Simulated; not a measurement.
# Gaps and forces of glassy 77ZrO2-23SiO2 (mol %) (90 atoms) up the ladder of functionals, part 3 of 4

What does exact exchange change in glassy 77ZrO2-23SiO2 (mol %) (90 atoms)?

Kohn-Sham DFT, PBE, PAW (set soft_2), plane waves.

The cell: 23 Zr, 7 Si and 60 O. The quench rate of 50 K/ps is orders of magnitude faster than experiment. The starting topology of bonds comes from the classical model. Only the Γ point is sampled, in a cell whose shortest periodic width is 11 Å.

So far. Step 5 (Functional LDA): Forces differ from the reference by 132 meV/Å r.m.s., 17 % of their size; the pressure by -9.5 GPa and the gap by -0.062 eV. Step 6 (Functional PBE0): Forces differ from the reference by 138 meV/Å r.m.s., 18 % of their size; the pressure by -5.4 GPa and the gap by +2.3 eV. It took 4 min and 21 cycles; the reference's time can't be set against it, since the two runs asked for unlike analyses.

### 7. Functional PBEsol

PBEsol restores the gradient expansion of exchange for slowly varying densities and usually gives shorter bonds in solids than PBE.

This step: Kohn-Sham DFT, PBEsol, PAW (set soft_2), plane waves.

Input file input.yaml:

```yaml
crystal:
  lattice:
    - [10.55091, 0.0, 0.0]
    - [0.0, 10.55091, 0.0]
    - [0.0, 0.0, 10.55091]
  atoms:
    [... the 90 atom lines of step 2 ...]
kpoints:
  mp_grid: { grid: [1, 1, 1] }
hamiltonian:
  xc: pbesol
scf:
  occupations: { method: fixed }
output:
  forces: true
  stress: true
  populations: true
  dos:
    method: { smearing: { sigma: 0.08 } }
    de: 0.1
    projected: { site_lists: { O: [O], Si: [Si], Zr: [Zr] } }
  eigenvalues: true
```

Launch:

```console
$ dft run input.yaml --threads 4 --pin off --max-ram 8192MiB --backend cpu --events-out ev --progress --plain --runs-dir out
```

Numbers of over 12 decimals in the logs are rounded to 6 here.

Log:

```text
[...]
Crystal: 90 atoms, lattice volume = 1174.545 Å³
Basis set: ecut = 420 eV, 22983 PW (Γ), exchange–correlation on 144×144×144 points (8 copies of the dense FFT grid, shifted against one another)
Bands: 422, of which v1, the nominal top of the filled ones, is band 332 counted from 1 (331 counted from 0)
Symmetry: 1 space group operations
[...]
k-points: 1
[...]
SCF iter   1: F=—  HF=-133090.677847 eV  |F-HF|=—  |Δ(HF+E_count)|=         —  Δρ=1.51e-2  dr2=2.23e0  ethr=1.77e-3  ⟨swp⟩=5.0  Hψ=1413  notcnv=0  defer=87
[...]
SCF iter  10: F=—  HF=-133090.142872 eV  |F-HF|=—  |Δ(HF+E_count)|=   4.11e-7  Δρ=4.00e-6  dr2=2.01e-7  ethr=1.68e-10  ⟨swp⟩=2.0  Hψ=551  notcnv=0  defer=82
SCF iter  11: F=-133090.142872 eV  HF=-133090.142872 eV  |F-HF|=5.03e-8  |Δ(HF+E_count)|=   1.19e-7  Δρ=1.75e-6  dr2=4.35e-8  ethr=1.51e-11  ⟨swp⟩=14.0  Hψ=2232  notcnv=0
SCF 1 converged in 11 iterations: F = -133090.142872 eV  dr2 = 4.35e-8
[...]
SCF converged after 11 iterations
Free energy (F): -133090.142872 eV
[...]
Internal energy: -133090.142872 eV  (E = F + TS)
E sigma→0 (E₀):  -133090.142872 eV
Fermi energy:    7.565340 eV
[...]
Σ components = -133090.142872   (vs F -133090.142872, Δ=0.00e0)
--- Forces (eV/Å), atoms counted from 1 ---
  atom   1  Zr    -1.35583094    -0.16229048     0.59426525
  atom   2  Zr     0.40557928     0.98542437     0.46243745
  atom   3  Zr     0.62976786     0.21773085    -0.91093267
  atom   4  Zr     0.11064075    -0.32906677     0.02276353
[...]
atom  90  O     -0.16160543    -0.17263382    -0.11598348
  max |Σ_I F_I| component: 4.56e-5 eV/Å
--- Stress (GPa, compression-positive) ---
       -1.898040       1.522698       2.628803
        1.522699      -4.063119       0.121833
        2.628803       0.121833      -3.035871
  P = ⅓ Tr σ = -2.9990 GPa (-29.990 kbar)
--- Band table (eV) ---
[...]
--- Löwdin populations: 90 sites ---
  site symbol       q [e]
     0     Zr     10.5916
     1     Zr     10.4965
     2     Zr     10.4058
[...]
89      O      6.6625
  spilling = 0.006161 (of n_electrons = 664.000000)
```

Elapsed: 14 s, on 4 threads of Intel Xeon Platinum 8488C (Sapphire Rapids), shared host; peak memory 1.7 GiB.

Forces differ from the reference by 68 meV/Å r.m.s., 9.0 % of their size; the pressure by -5.0 GPa and the gap by -0.027 eV.

### 8. Functional B3LYP

B3LYP mixes in a fifth of exact exchange at all ranges, with LYP correlation.

This step: Kohn-Sham DFT, B3LYP, PAW (set soft_2), plane waves.

input.yaml: that of step 7 with these lines changed.

```diff
@@ -10,3 +10,3 @@
 hamiltonian:
-  xc: pbesol
+  xc: b3lyp
 scf:
```

Log:

```text
[...]
Crystal: 90 atoms, lattice volume = 1174.545 Å³
Basis set: ecut = 420 eV, 22983 PW (Γ), exchange–correlation on 144×144×144 points (8 copies of the dense FFT grid, shifted against one another)
Bands: 422, of which v1, the nominal top of the filled ones, is band 332 counted from 1 (331 counted from 0)
Symmetry: 1 space group operations
[...]
k-points: 1
[...]
SCF iter   1: F=—  HF=-135224.168267 eV  |F-HF|=—  |Δ(HF+E_count)|=         —  Δρ=1.97e-2  dr2=3.39e0  ethr=1.77e-3  ⟨swp⟩=8.0  Hψ=1979  notcnv=0
[...]
SCF iter   5: F=—  HF=-135223.409460 eV  |F-HF|=—  |Δ(HF+E_count)|=   9.83e-4  Δρ=5.11e-4  dr2=1.41e-3  ethr=2.61e-6  ⟨swp⟩=3.0  Hψ=1023  notcnv=0
SCF iter   6: F=-135223.409992 eV  HF=-135223.409975 eV  |F-HF|=1.63e-5  |Δ(HF+E_count)|=   5.15e-4  Δρ=2.36e-4  dr2=3.38e-4  ethr=2.12e-7  ⟨swp⟩=3.0  Hψ=1155  notcnv=0
SCF 1 stopped early in 6 iterations: F = -135223.409992 eV  dr2 = 3.38e-4
[...]
Frozen-core exchange: fock
SCF iter   1: F=—  HF=-135287.433393 eV  |F-HF|=—  |Δ(HF+E_count)|=         —  Δρ=1.12e-2  dr2=2.55e0  ethr=5.10e-7  ⟨swp⟩=9.0  Hψ=2462  notcnv=0
[...]
SCF iter   7: F=—  HF=-135286.886446 eV  |F-HF|=—  |Δ(HF+E_count)|=   5.17e-4  Δρ=1.13e-4  dr2=1.25e-4  ethr=2.91e-7  ⟨swp⟩=3.0  Hψ=1060  notcnv=0
SCF iter   8: F=-135286.886402 eV  HF=-135286.886429 eV  |F-HF|=2.68e-5  |Δ(HF+E_count)|=   1.69e-5  Δρ=4.82e-5  dr2=5.18e-5  ethr=1.54e-8  ⟨swp⟩=3.0  Hψ=1208  notcnv=0
SCF 2 stopped early in 8 iterations: F = -135286.886402 eV  dr2 = 5.18e-5
[...]
hybrid outer 1: dexx = +2.894e-1 eV, tail = 2.32e-4 eV
Frozen-core exchange: fock
SCF iter   1: F=—  HF=-135286.885126 eV  |F-HF|=—  |Δ(HF+E_count)|=         —  Δρ=1.03e-4  dr2=1.20e-4  ethr=1.75e-7  ⟨swp⟩=4.0  Hψ=1014  notcnv=0
[...]
SCF iter   7: F=—  HF=-135286.885101 eV  |F-HF|=—  |Δ(HF+E_count)|=   1.15e-7  Δρ=1.97e-6  dr2=4.58e-8  ethr=6.50e-12 (applied; sched 1.28e-12)  ⟨swp⟩=10.0  Hψ=1345  notcnv=0
SCF iter   8: F=-135286.885101 eV  HF=-135286.885101 eV  |F-HF|=6.69e-10  |Δ(HF+E_count)|=   1.19e-8  Δρ=2.80e-7  dr2=9.91e-10  ethr=9.98e-12 (applied; sched 1.28e-12)  ⟨swp⟩=3.0  Hψ=1004  notcnv=0
SCF 3 converged in 8 iterations: F = -135286.885101 eV  dr2 = 9.91e-10
[...]
Frozen-core exchange: fock
SCF iter   1: F=—  HF=-135286.885101 eV  |F-HF|=—  |Δ(HF+E_count)|=         —  Δρ=8.35e-7  dr2=3.30e-9  ethr=1.49e-11  ⟨swp⟩=9.0  Hψ=1120  notcnv=0
[...]
SCF iter   2: F=-135286.885101 eV  HF=-135286.885101 eV  |F-HF|=4.37e-10  |Δ(HF+E_count)|=   1.02e-9  Δρ=2.71e-7  dr2=6.57e-10  ethr=9.23e-12 (applied; sched 1.00e-12)  ⟨swp⟩=2.0  Hψ=929  notcnv=0
SCF 4 converged in 2 iterations: F = -135286.885101 eV  dr2 = 6.57e-10
[...]
Free energy (F): -135286.885101 eV
Frozen-core exchange: fock
[...]
Internal energy: -135286.885101 eV  (E = F + TS)
E sigma→0 (E₀):  -135286.885101 eV
Fermi energy:    6.681176 eV
[...]
Σ components = -135286.885101   (vs F -135286.885101, Δ=0.00e0)
--- Forces (eV/Å), atoms counted from 1 ---
  atom   1  Zr    -1.43082455    -0.17696638     0.79434992
  atom   2  Zr     0.46104044     1.19576481     0.59486107
  atom   3  Zr     0.52277078     0.18444673    -1.07507036
  atom   4  Zr     0.02575185    -0.43502612     0.15280577
[...]
atom  90  O     -0.15600112    -0.14894683    -0.10916984
  max |Σ_I F_I| component: 6.63e-5 eV/Å
--- Stress (GPa, compression-positive) ---
        2.208887       1.669405       2.827135
        1.669402      -0.228314       0.186216
        2.827133       0.186216       0.879432
  P = ⅓ Tr σ = 0.9533 GPa (9.533 kbar)
--- Band table (eV) ---
[...]
--- Löwdin populations: 90 sites ---
  site symbol       q [e]
     0     Zr     10.4054
     1     Zr     10.3086
     2     Zr     10.2132
[...]
89      O      6.7565
  spilling = 0.006218 (of n_electrons = 664.000000)
```

The job ended after 4 min (4 threads; peak memory 4.3 GiB).

Forces differ from the reference by 139 meV/Å r.m.s., 18 % of their size; the pressure by -1.0 GPa and the gap by +1.8 eV. It took 4 min and 24 cycles; the reference's time can't be set against it, since the two runs asked for unlike analyses.

### 9. A run with a doubtful setting

A doubtful change is made on purpose, to see how the program answers.

This step: Kohn-Sham DFT, PBE, PAW (set soft_2), localised support functions (low).

input.yaml, the sections that differ from step 8:

```yaml
hamiltonian:
  xc: pbe
scf:
  occupations: { method: tetrahedron }
  eigensolver: { kind: { support_functions: { accuracy: low } } }
  max_iter: 100
output:
  forces: true
# crystal, kpoints: as in step 8
```

Log:

```text
Error: scf.eigensolver.kind.support_functions with scf.occupations.method: tetrahedron|tetrahedron_uncorrected — tetrahedra are not implemented on support functions; set another scf.occupations.method, or use scf.eigensolver.kind: auto
```

The job ended after 0.03 s (4 threads; peak memory 0.042 GiB).

The run ended with an error.

The program's message: “Error: scf.eigensolver.kind.support_functions with scf.occupations.method: tetrahedron|tetrahedron_uncorrected — tetrahedra are not implemented on support functions; set another scf.occupations.method …”

The fault in the input: tetrahedra on support functions (support_functions.accuracy = "low" and scf.occupations.method = "tetrahedron"). The fix is to go back to the occupations of the reference.

### 10. The ladder side by side

Each row is set against the plane-wave reference (Kohn-Sham DFT, PBE, PAW (set soft_2), plane waves; r.m.s. force component 0.759 eV/Å). Times are for 4 threads of Intel Xeon Platinum 8488C (Sapphire Rapids), shared host. The reference's time includes grids, which some other runs skip.

```
                       run  Δ force, r.m.s. (meV/Å)  share of r.m.s. force (%)  Δ pressure (GPa)  Δ gap (eV)  cycles     time  host memory (GiB)
                 reference                        -                          -                 -           -      10     15 s                1.7
          functional HSE06                      137                       18.0             -5.36        1.51      20  3.5 min                4.3
functional r2SCAN (500 eV)                      109                       14.3             -3.74       0.423      10     30 s                3.5
            functional LDA                      132                       17.5             -9.45     -0.0617      11     12 s                1.6
           functional PBE0                      138                       18.1             -5.37        2.29      21    4 min                4.3
         functional PBEsol                     68.1                       8.97             -4.97     -0.0274      11     14 s                1.7
          functional B3LYP                      139                       18.3             -1.02        1.83      24    4 min                4.3
```

### 11. The reference in detail

With the settings judged, the reference run is read for its physics.

Neighbours are counted within 2.82 Å (O-Zr), 2.12 Å (O-Si).

Length of the force by element and coordination:

```
element  coordination  atoms  mean length of the force (eV/Å)  spread   least  most
      O           all     60                            0.925   0.714  0.0948  3.63
      O             2     14                             1.70   0.964   0.221  3.63
      O             3     41                            0.691   0.394  0.0948  1.70
      O             4      5                            0.693   0.270   0.371  1.02
     Si           all      7                             1.50   0.855   0.334  3.10
     Zr           all     23                             1.36   0.673   0.386  3.04
     Zr             5      2                             1.51  0.0733    1.43  1.58
     Zr             6     14                             1.49   0.657   0.848  3.04
     Zr             7      7                             1.04   0.691   0.386  2.35
```

Löwdin charges by element and coordination (they lack the spilled electrons, 0.044 e an atom on average):

```csv
element,coordination,atoms,mean charge (e),spread,least,most
O,all,60,-0.705,0.0451,-0.803,-0.622
O,2,14,-0.739,0.048,-0.803,-0.640
O,3,41,-0.696,0.0381,-0.774,-0.622
O,4,5,-0.680,0.0407,-0.755,-0.644
Si,all,7,1.70,0.0249,1.67,1.74
Zr,all,23,1.49,0.0477,1.41,1.62
Zr,5,2,1.50,0.0128,1.49,1.51
Zr,6,14,1.50,0.0528,1.41,1.62
Zr,7,7,1.48,0.0391,1.41,1.54
```

Density of states as counts of states in windows of 1 eV (from the Fermi level), total and the larger projections:

```
from (eV)  to (eV)  total   O p  Zr d
      -10       -9    0.0   0.0   0.0
       -9       -8    2.0   1.3   0.0
       -8       -7    4.0   2.7   0.2
       -7       -6    8.0   5.3   0.7
       -6       -5   24.0  17.3   3.0
       -5       -4   48.9  35.4   9.5
       -4       -3   72.8  56.4  12.3
       -3       -2   71.1  59.5   8.0
       -2       -1   78.0  69.7   5.4
       -1        0   50.2  46.8   2.2
        0        1    1.0   0.9   0.0
        1        3    0.0   0.0   0.0
        3        4   33.6   3.7  27.7
        4        5   55.5   7.1  44.7
```

The curve was stored every 0.100 eV, coarse against its broadening of 0.08 eV, so these counts are rough.

With fixed occupations the program's Fermi level is the highest filled level; weight inside the gap is the broadening of levels at its edges.

Between -26 and -10 eV lie 160 more states.

The stored curve holds about 520 of the 664 electrons; the rest, give or take the few that broadening carries across the Fermi level, lie in deeper levels below its range.

The levels nearest the highest filled one (over half full), pooled over k-points and spins:

| level less the highest filled one (eV) | occupation |
| --- | --- |
| -0.391 | 2 |
| -0.347 | 2 |
| -0.288 | 2 |
| -0.150 | 2 |
| -0.0326 | 2 |
| 0 | 2 |
| 3.20 | 0 |
| 3.34 | 0 |
| 3.42 | 0 |
| 3.45 | 0 |
| 3.54 | 0 |
| 3.55 | 0 |

Electrostatic potential energy in the bc plane at fractional x = 0.084, with atoms of Zr and Si and O within 0.2 Å of it. With pseudopotentials it is smooth inside the atoms' cores, unlike the true potential.

Ten even steps from '_' (-45 eV) to '@' (14 eV), each cell a mean:
```
@@@@@@%%==--++%%%%##++--==**%%@@@@@@@@@@@@@@@@@@@@@@@@@@@@@@
@@@@@@@@%%%%@@@@@@%%%%%%%%%%@@@@@@@@@@@@@@@@@@@@@@@@@@@@@@@@
@@@@@@%%%%%%%%@@@@@@@@@@@@@@@@@@@@@@@@@@@@@@@@@@@@@@@@@@@@@@
++##%%%%%%%%%%@@@@@@@@@@@@@@@@@@@@@@@@@@@@@@@@@@@@@@@@@@@@**
__--%%%%%%%%%%%%##%%@@@@@@@@@@@@@@@@@@@@@@@@%%%%%%%%%%@@**::
::==%%@@@@@@%%==..::**@@@@@@@@@@@@@@@@@@@@@@%%%%######%%##--
##@@@@@@@@@@%%==__..**@@@@@@@@@@@@@@@@@@@@@@%%##******%%%%%%
@@@@@@@@@@@@@@%%++**%%@@@@@@@@@@@@@@@@@@@@@@%%%%##**##%%@@@@
@@@@@@@@@@@@@@@@@@@@@@@@@@@@@@%%%%@@@@@@@@@@@@%%%%%%%%%%@@@@
@@@@@@@@@@@@@@@@@@@@@@@@@@@@@@##**%%@@@@@@@@@@%%++++%%@@@@@@
@@@@@@@@@@@@@@@@@@@@@@@@@@@@@@%%%%@@@@@@@@@@@@**::..++%%@@@@
@@@@@@@@@@@@@@@@@@%%@@@@@@@@@@@@@@@@@@@@@@@@@@##----++****##
%%@@@@@@@@@@@@@@%%****@@@@@@@@@@@@@@@@@@@@@@@@@@%%**--....==
##%%@@@@@@@@@@@@%%**##@@@@@@@@@@@@@@@@@@@@@@@@@@%%**..____::
%%@@@@@@%%%%%%%%@@@@@@@@@@@@@@@@@@@@@@@@@@@@@@@@@@##--....==
%%@@@@@@%%####%%%%@@@@@@@@@@@@@@@@@@@@@@@@@@@@@@@@##==++##%%
@@@@@@%%%%####%%%%@@@@@@@@@@@@@@@@@@@@%%%%%%@@@@%%::__::##@@
@@@@@@%%##%%%%%%@@@@@@@@@@@@@@@@@@%%##****##%%@@%%--..--##@@
##%%%%%%%%%%@@@@@@@@@@@@@@@@@@@@@@##==....--**%%@@%%####%%##
::==##%%@@@@@@@@@@@@@@%%@@@@@@@@%%##--____..**%%@@@@%%##++::
____==%%@@@@@@@@@@%%##****##%%@@%%##++--::==##%%%%%%%%++..__
____==%%@@@@@@@@%%**--....==##%%@@%%%%######%%++--==##++..__
..--##%%++==**%%%%++______..**%%@@%%%%@@@@@@##::__..**##==..
**##%%**::__--##%%++..____::**%%@@@@@@@@@@@@%%++--==%%%%####
```
Columns run along b (10.6 Å; values clipped at the 3rd and 97th percentile), rows up along c (10.6 Å). Atoms in or near the plane, at fractional coordinates: Zr at (0.99, 0.11), Si at (0.92, 0.43), O at (0.28, 0.73), O at (0.17, 0.01), O at (0.81, 0.05), O at (0.87, 0.29), O at (0.00, 0.79).

[end of part 3 of 4]

[Logs are printed without paths, hosts, clocks, repeated set-up lines and the standing remarks that a program may print on its own settings, such as how far it seeks lower states.]

[Hosts, paths, dates, database ids (printed as entryN), source tags and the programs' standing remarks are cut or masked in the printed files.]
